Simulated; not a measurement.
Records of electronic-structure calculations.

```cif
data_mos2
_symmetry_space_group_name_H-M 'P 1'
_symmetry_Int_Tables_number 1
_cell_length_a 3.1167
_cell_length_b 3.1167
_cell_length_c 29.5000
_cell_angle_alpha 90.000
_cell_angle_beta 90.000
_cell_angle_gamma 120.000
_cell_volume 248.16
loop_
_atom_site_label
_atom_site_type_symbol
_atom_site_fract_x
_atom_site_fract_y
_atom_site_fract_z
_atom_site_occupancy
Mo1 Mo 0.33333 0.66667 0.50000 1
S2 S 0.66667 0.33333 0.55303 1
S3 S 0.66667 0.33333 0.44697 1
_calc_subject 'MoS2 (2H monolayer): band gap by G0W0 on HSE06'
_calc_method 'G0W0 on HSE06, plane waves, PAW (and 1 further level or step)'
_calc_program 'unnamed code'
_calc_settings_of_one_run 'cutoff 420 eV, 9×9×1 k-mesh, default PAW, empty bands 223, screening cutoff 54 eV, screening contour deformation, QP bands (v2, c2)'
_calc_cost '2 runs, 59 s in all on 1 × NVIDIA H100 80GB HBM3 (shared by 6 runs) with 3 threads of AMD EPYC 7R13 (Zen 3), shared host (the runs of this entry)'
_calc_notes 'In doubt: masses and optical values from hybrid runs of this build are listed as unsure (in some of the runs), which bears on the screening that GW takes from such a start. Values taken over the cell’s volume include its vacuum. The structure was relaxed with PBEsol-D3(BJ). Limits: coarse mesh for a sheet; no spin-orbit coupling. Bands and cutoff are finite, so the gap is not at the basis limit. The miss can reach some tenths of an eV and take either sign; the mesh is an error of its own. The mesh in the plane is coarse for a sheet; gap and any exciton binding can still move on denser ones.'
_calc_hse06_gap '2.39 eV, direct'
_calc_g0w0_gap_on_the_mesh '2.92 eV, from k = (0.333, 0.333, 0.000) to k = (0.333, 0.333, 0.000)'
_calc_gw_settings '9×9×1 mesh, 223 empty bands, screening to 54 eV'
_calc_known_limits 'not at the basis limit; coarse mesh for a sheet; no spin-orbit coupling'
```

[Paths, hosts, dates, memory and timing lines, banners, echoed tables and standing remarks are left out of the program output.]

[Logs are printed without paths, hosts, clocks, repeated set-up lines and the standing remarks that a program may print on its own settings, such as how far it seeks lower states.]

[Runs of the session that timed out or met a known fault of the program may be left out.]

[Cells called generated may have been cut or substituted from an entry of the Crystallography Open Database or the Materials Project.]

[Hosts, paths, dates, database ids (printed as entryN), source tags and the programs' standing remarks are cut or masked in the printed files.]
